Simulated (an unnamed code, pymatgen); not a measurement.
# Indexing a powder pattern

Radiation: Co Kα (mean) X-rays, λ = 1.79026 Å. One phase. It contains Zn, Cr and P. Its calculated density is 5.73 g/cm³.

The pattern is calculated, not measured: kinematic powder X-ray diffraction, neutral independent atoms without anomalous dispersion, Lorentz-polarisation factor of an unpolarised beam without monochromator (pymatgen; no thermal factor). Listed are lines of intensity 0.1 or more between 10° and 90°.

2θ in degrees (relative intensity): 23.417 (6.0), 29.083 (6.5), 37.906 (1.6), 44.831 (40), 45.037 (100), 47.891 (9.0), 54.688 (48), 60.286 (1.2), 62.642 (10), 63.131 (1.9), 67.683 (12), 73.309 (18), 75.006 (0.2), 75.607 (8.4), 81.022 (15), 85.774 (0.4), 87.264 (13), 88.282 (0.3)

Q: What are the crystal system, the lattice parameters and the possible space groups?

A cell with tetragonal axes accounts for every line: 1/d² = (h² + k²)/a² + l²/c². Least squares over the listed lines gives 1/a² = 0.065829 and 1/c² = 0.012849 Å⁻².

```
2θ (°)  1/d² obs  hkl  1/d² calc
23.417   0.05140  002    0.05140
29.083   0.07868  101    0.07868
37.906   0.13166  110    0.13166
44.831   0.18147  103    0.18147
45.037   0.18306  112    0.18306
47.891   0.20559  004    0.20559
54.688   0.26332  200    0.26332
60.286   0.31471  202    0.31471
62.642   0.33725  114    0.33725
63.131   0.34199  211    0.34200
67.683   0.38706  105    0.38706
73.309   0.44479  213    0.44479
75.006   0.46257  006    0.46257
75.607   0.46891  204    0.46891
81.022   0.52664  220    0.52663
85.774   0.57803  222    0.57803
87.264   0.59423  116    0.59423
88.282   0.60531  301    0.60531
```

Cell: a = 3.8975 Å, c = 8.8219 Å; volume 134.0 Å³.

All indices obey h+k+l=2n, so the lattice is body-centred (I). The space group sets no further condition on zones or rows. Absences alone leave I4, I-4, I4/m, I422, I4mm, I-4m2, I-42m and I4/mmm; intensities must choose among them.

The cell's mass is ρV/1.6605 = 463 u, which 2 × ZnCr2P2 (231.35 u each) matches.

The structure behind the pattern is ZnCr₂P₂ in I4/mmm (no. 139):

```csv
site,atom,x,y,z
2a,Zn,0,0,0
4d,Cr,1/2,0,1/4
4e,P,0,0,0.3771
```

The structure is made up (other elements in a known structure type) and was relaxed with DFT (PBEsol) in that symmetry; it need not be stable.

Wall times of the underlying runs (ZnCr2P2), all on 4 threads of Intel Xeon 6975P-C (Granite Rapids), shared host:

| program | run | level | atoms | k-mesh | cutoff | wall time |
| --- | --- | --- | --- | --- | --- | --- |
| pymatgen | X-ray powder pattern | – | – | – | – | 1.1 s |
| unnamed code | cell relaxation | PBEsol, spin-polarised | 5 | 10×10×10 | 420 eV | 49 s |

[Logs are printed without paths, hosts, clocks, repeated set-up lines and the standing remarks that a program may print on its own settings, such as how far it seeks lower states.]

[A formula made up here can match a known compound.]
